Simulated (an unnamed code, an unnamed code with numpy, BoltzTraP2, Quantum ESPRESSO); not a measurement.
# Quantum ESPRESSO and the unnamed code on the carriers of CsH (invented, NiAs type), part 2 of 2

How far can the band-edge numbers of CsH (invented, NiAs type) be trusted? Compute them twice, with different programs.

Quantum ESPRESSO 7.5 and the unnamed code; DFT PBEsol, scalar-relativistic, plane waves, PseudoDojo norm-conserving pseudopotentials.

So far. Step 9 (Bands over the whole zone, the unnamed code): The path shows a direct gap of 2.00 eV (valence top at M, conduction bottom at M). Step 10 (Effective masses, the unnamed code): The refined gap is 2.000 eV, within a few meV of the value on the ground-state mesh. Spin–orbit coupling is left out, and with these heavy atoms it can move the edges and change the masses.

## (11) Transport from the interpolated bands, the unnamed code (continued)

Mean of the diagonal. Table of Seebeck coefficient by n-type doping:

| n-type doping (cm^-3) | 300 K (μV/K) | 600 K (μV/K) | 900 K (μV/K) |
| --- | --- | --- | --- |
| 1.0e17 | -701 | -790 | -845 |
| 1.0e18 | -503 | -592 | -647 |
| 3.0e18 | -409 | -497 | -552 |
| 1.0e19 | -307 | -394 | -449 |
| 3.0e19 | -218 | -302 | -355 |
| 1.0e20 | -129 | -204 | -256 |
| 3.0e20 | -68.6 | -126 | -172 |
| 1.0e21 | -34.9 | -69.4 | -101 |

Mean of the diagonal. Table of Seebeck coefficient by p-type doping:

| p-type doping (cm^-3) | 300 K (μV/K) | 600 K (μV/K) | 900 K (μV/K) |
| --- | --- | --- | --- |
| 1.0e17 | 736 | 833 | 895 |
| 1.0e18 | 537 | 635 | 697 |
| 3.0e18 | 443 | 540 | 602 |
| 1.0e19 | 341 | 437 | 499 |
| 3.0e19 | 250 | 344 | 405 |
| 1.0e20 | 158 | 246 | 305 |
| 3.0e20 | 92.2 | 165 | 218 |
| 1.0e21 | 50.4 | 97.8 | 136 |

Settings: bands on 18×18×8 points, 1205 star functions (5 a point), sums on 105×105×50; no shift of the gap.

The thermal density-of-states mass of electrons, 1.1 mₑ, agrees with 1.0 mₑ from the curvature and the valley count.

## (12) Deformation potentials, the unnamed code

Numbers from this step:

```yaml
conduction_volume_potential: 1.728 eV, from the deepest semicore band
valence_volume_potential: -0.259 eV, from the deepest semicore band
longitudinal_constants: 17.8, 17.8, 33.3 GPa, along x, y and z of the run's Cartesian frame, ions relaxed
effective_acoustic_potentials: 1.75, 0.32 eV, electrons and holes, as the scattering model takes them: the volume part, with a shear part where a uniaxial potential or b and d were obtained; below cubic symmetry the r.m.s. over the strain directions that were run, each counted once
volume_deformation_potential_of_the_gap: 1.987 eV, dE_gap/dlnV
pressure_coefficient_of_the_gap: -195.8 meV/GPa
```

Central differences at +-0.005; hydro per unit volume strain; mean over a degenerate set; potential at the nuclei: smooth potential under a Gaussian of 0.2 Å, mean over atoms; neither reference gives absolute potentials. Deformation, by row:

| strain | band | point | kx (Å⁻¹) | ky (Å⁻¹) | kz (Å⁻¹) | dE/d(strain), from the electrostatic potential at the nuclei (eV) | the same from the deepest semicore band (eV) | lowest branch less the mean (eV) | highest branch less the mean (eV) |
| --- | --- | --- | --- | --- | --- | --- | --- | --- | --- |
| hydro | conduction | M | -0.734 | 0.424 | 0 | 1.825 | 1.728 | - | - |
| hydro | conduction | Γ | 0 | 0 | 0 | -0.228 | -0.325 | - | - |
| hydro | valence | M | -0.734 | 0.424 | 0 | -0.161 | -0.259 | - | - |
| xx | conduction | M | -0.734 | 0.424 | 0 | 1.725 | 1.738 | - | - |
| xx | conduction | M | 0 | -0.848 | 0 | 1.497 | 1.509 | - | - |
| xx | conduction | Γ | 0 | 0 | 0 | 1.082 | 1.095 | - | - |
| xx | valence | M | -0.734 | 0.424 | 0 | -0.525 | -0.513 | - | - |
| xx | valence | M | 0 | -0.848 | 0 | 0.121 | 0.133 | - | - |
| zz | conduction | M | -0.734 | 0.424 | 0 | 2.139 | 1.836 | - | - |
| zz | conduction | Γ | 0 | 0 | 0 | -2.862 | -3.165 | - | - |
| zz | valence | M | -0.734 | 0.424 | 0 | 0.131 | -0.171 | - | - |

One per cent more volume, by uniform scaling, moves the gap of 2.00 eV by +20 meV.

## (13) Zone-centre phonons and dielectric response, the unnamed code

Phonons follow from the second derivative of the energy, found here by linear response.

This step: DFT PBEsol, scalar-relativistic, plane waves, PseudoDojo norm-conserving pseudopotentials (unnamed code).

input.yaml

```yaml
crystal:
  lattice:
    - [4.2798585404, 0.0, 0.0]
    - [-2.1399292702, 3.7064662206, 0.0]
    - [0.0, 0.0, 7.67845173]
  atoms:
    - { symbol: Cs, position: [0.0, 0.0, 0.0] }
    - { symbol: Cs, position: [0.0, 0.0, 0.5] }
    - { symbol: H, position: [0.3333333333, 0.6666666667, 0.25] }
    - { symbol: H, position: [0.6666666667, 0.3333333333, 0.75] }
kpoints:
  mp_grid: { grid: [6, 6, 4] }
hamiltonian:
  xc: pbesol
  pseudopotentials: { kind: nc, accuracy: standard }
scf:
  occupations: { method: fixed }
output:
  eigenvalues: true
basis:
  ecutwfc: 979.61
phonons:
  method: dfpt
  dielectric: true
  rigid_motions: translations
```

Command:

```console
dft run input.yaml --threads 4 --pin off --max-ram 9216MiB --backend cpu --events-out ev --progress --plain --runs-dir out
```

Run time: 54 s. Hardware: 4 threads of Arm Neoverse V2, shared host; peak memory 1.8 GiB; 3.5 min of CPU time.

Numbers from this step:

| Item | Value |
| --- | --- |
| VBM k | 0, -0.5, 0 |
| CBM k | -0.5, 0, 0 |
| point group | 6/mmm |

ε∞:

```
3.27 0.00 0.00
0.00 3.27 0.00
0.00 0.00 3.39
```

ε₀ (ions relaxed, fixed cell):

```
10.27  0.00  0.00
 0.00 10.27  0.00
 0.00  0.00  9.45
```

Born charge (rows field, columns displacement) (e), principal values of the symmetric part by kind of site:

| atom | atoms with these values | low | middle | high | mean |
| --- | --- | --- | --- | --- | --- |
| Cs1 | 2 | 1.11 | 1.11 | 1.16 | 1.13 |
| H3 | 2 | -1.16 | -1.11 | -1.11 | -1.13 |

In full for Cs1:

```
1.11 0.00 0.00
0.00 1.11 0.00
0.00 0.00 1.16
```

The ions raise the dielectric constant from 3.31 to 10.00, as means over the axes. At Γ itself the modes leave out the LO-TO term; with it the longitudinal polar modes lie above their transverse partners.

## (14) Outcome

- gap: 2.00 (Quantum ESPRESSO), 2.00 (unnamed code) eV
- electron conductivity mass: 0.492 (Quantum ESPRESSO), 0.49 (unnamed code) mₑ
- Seebeck, n-type 1e19 cm⁻³, 300 K: -307 (Quantum ESPRESSO), -307 (unnamed code) µV/K
- Seebeck, p-type 1e19 cm⁻³, 300 K: 341 (Quantum ESPRESSO), 341 (unnamed code) µV/K
- volume deformation potential of the gap: 1.98 (Quantum ESPRESSO), 1.99 (unnamed code) eV
- pressure coefficient of the gap: -195 (Quantum ESPRESSO), -196 (unnamed code) meV/GPa
- bulk modulus: 10.1 (Quantum ESPRESSO), 10.1 (unnamed code) GPa
- ε∞: 3.32 (Quantum ESPRESSO), 3.31 (unnamed code)
- static dielectric constant: 10.0 (Quantum ESPRESSO), 10.00 (unnamed code)

The gaps differ by 0 meV. Among the quantities of the table that exceed 0.2 in their units, and the masses, the largest relative difference is in the pressure coefficient of the gap (0.5 %), and the median over these 9 is 0.0 %. Both programs use PseudoDojo norm-conserving potentials at the same cutoff, so what differs comes mostly from numerical settings: meshes, grids and thresholds, strain sizes, and the steps for the masses, which are longer in Quantum ESPRESSO away from Γ. Potentials of a single edge depend on each program's reference level, so only differences of edges are ranked here. The runs shown took, of CPU time, 5.7 min in the unnamed code, on shared hosts. The structure was relaxed in Quantum ESPRESSO beforehand. The strained runs behind the potentials are not shown. Semilocal functionals usually give gaps that are too small, and light masses that are too light along with them. Spin–orbit coupling is left out, which can shift and split bands of the heavier elements. The structure was built on a prototype and is not known to exist; its stability against other structures was not tested.

[Launcher and loader lines and one remark on files are left out of these logs.]

[Logs are printed without paths, hosts, clocks, repeated set-up lines and the standing remarks that a program may print on its own settings, such as how far it seeks lower states.]

[Hosts, paths, dates, database ids (printed as entryN), source tags and the programs' standing remarks are cut or masked in the printed files.]
